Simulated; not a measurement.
Entries from a set of simulations; values are calculated unless marked as measured.

```cif
data_crte2
_symmetry_space_group_name_H-M 'P 1'
_symmetry_Int_Tables_number 1
_cell_length_a 3.4816
_cell_length_b 3.4816
_cell_length_c 31.0000
_cell_angle_alpha 90.000
_cell_angle_beta 90.000
_cell_angle_gamma 120.000
_cell_volume 325.43
loop_
_atom_site_label
_atom_site_type_symbol
_atom_site_fract_x
_atom_site_fract_y
_atom_site_fract_z
_atom_site_occupancy
Cr1 Cr 0.33333 0.66667 0.32258 1
Te2 Te 0.66667 0.33333 0.37765 1
Te3 Te 0.66667 0.33333 0.26751 1
_calc_subject 'Lattice dynamics of CrTe2 monolayer (2H)'
_calc_method 'DFT PBE, scalar-relativistic, plane waves, PAW'
_calc_program 'unnamed code'
_calc_settings_of_one_run 'cutoff 420 eV, 12×12×1 k-mesh, 6×6×1 q-mesh, fixed occupations'
_calc_cost '5 runs, 11 min in all on 8 threads of Intel Xeon 6975P-C (Granite Rapids), shared host (the runs of this entry)'
_calc_notes 'Values taken over the cell’s volume include its vacuum. The program’s warnings: phonon interpolation lacks quadrupole term and symmetry narrowed by fft grid. The phonon runs are without spin polarisation, although Cr often carries a moment. In a sheet or slab the interpolated bending branch near Γ is rough, since the rotational sum rule isn’t imposed. Spin-orbit coupling is left out, which can matter for the heavy elements here. The starting cell was built on a prototype and not taken from a measurement. These are harmonic frequencies at zero temperature: anharmonic shifts, linewidths and thermal expansion are left out.'
_calc_space_group_after_relaxation_within_0p01_a 'P-6m2'
_calc_area_per_atom '3.50 Å²'
_calc_gap_on_the_k_mesh '0.529 eV'
_calc_highest_optical_mode_at_the_zone_centre_no_lo_to_term '331 cm⁻¹'
_calc_lowest_optical_zone_centre_mode '103 cm⁻¹'
_calc_largest_born_charge_third_of_the_trace '-2.78 e'
_calc_lowest_mode_on_the_q_mesh_acoustic_modes_at_gamma_apart '27.6 cm⁻¹'
_calc_highest_frequency_on_the_path_or_at_a_solved_wavevector '331 cm⁻¹'
_calc_zero_point_energy_per_atom '30.2 meV'
_calc_heat_capacity_at_300_k '23.4 J/(mol atoms K)'
_calc_vibrational_entropy_at_300_k '36.1 J/(mol atoms K)'
_calc_imaginary_modes_on_the_6x6x1_q_mesh 'none'
```

[Logs are printed without paths, hosts, clocks, repeated set-up lines and the standing remarks that a program may print on its own settings, such as how far it seeks lower states.]

[Hosts, paths, dates, database ids (printed as entryN), source tags and the programs' standing remarks are cut or masked in the printed files.]
